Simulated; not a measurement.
The compound is VO2 (1T sheet).

The cell holds 3 atoms: 1 V and 2 O. Cell: a = 2.785 Å, b = 2.785 Å, c = 28.557 Å, α = 90.0°, β = 90.0°, γ = 120.0°. Vacuum lies along c.

```xyz
3
Lattice="1.9692 -1.9692 0.0000 -1.9692 0.0000 -1.9692 16.4876 16.4876 -16.4876" Properties=species:S:1:pos:R:3
V     5.3055    5.3055   -5.3055
O     5.2369    5.2369   -7.2061
O     5.3740    3.4048   -5.3740
```

The structure was relaxed with LDA. The structure was generated from a model, not taken from a measurement. The runs that relaxed it are not among those shown. The program's search for lower electronic states was switched off, so nothing shows that the state found is the lowest. PAW set soft_2, made with PBE.

A constrained-RPA run (non-magnetic LDA; V d, bands v1 to c4, 6×6×1 mesh, medium accuracy) builds 5 functions on bands 4.5 eV wide, with 1.0 electrons in the window. The bare on-site interaction is 16.5 eV and the bare J 0.53 eV.

Q: Estimate U, U′ and J.

On the V d shell, U = 4.41 eV (27 % of the bare value), U′ = 3.58 eV, J = 0.39 eV.

The parent state is non-magnetic and the interaction static (zero frequency); U depends on the window and the orbitals, so it belongs to this model alone.

Measured cost: 32 s on 8 threads of Arm Neoverse V2, shared host (SCF and constrained RPA, LDA, VO2, 3 atoms, k-mesh 9×9×1, cutoff 420 eV, screening k-mesh 6×6×1).

[Paths, hosts, dates, memory and timing lines, banners, echoed tables and standing remarks are left out of the program output.]

[Logs are printed without paths, hosts, clocks, repeated set-up lines and the standing remarks that a program may print on its own settings, such as how far it seeks lower states.]

[Runs of the session that timed out or met a known fault of the program may be left out.]

[Hosts, paths, dates, database ids (printed as entryN), source tags and the programs' standing remarks are cut or masked in the printed files.]
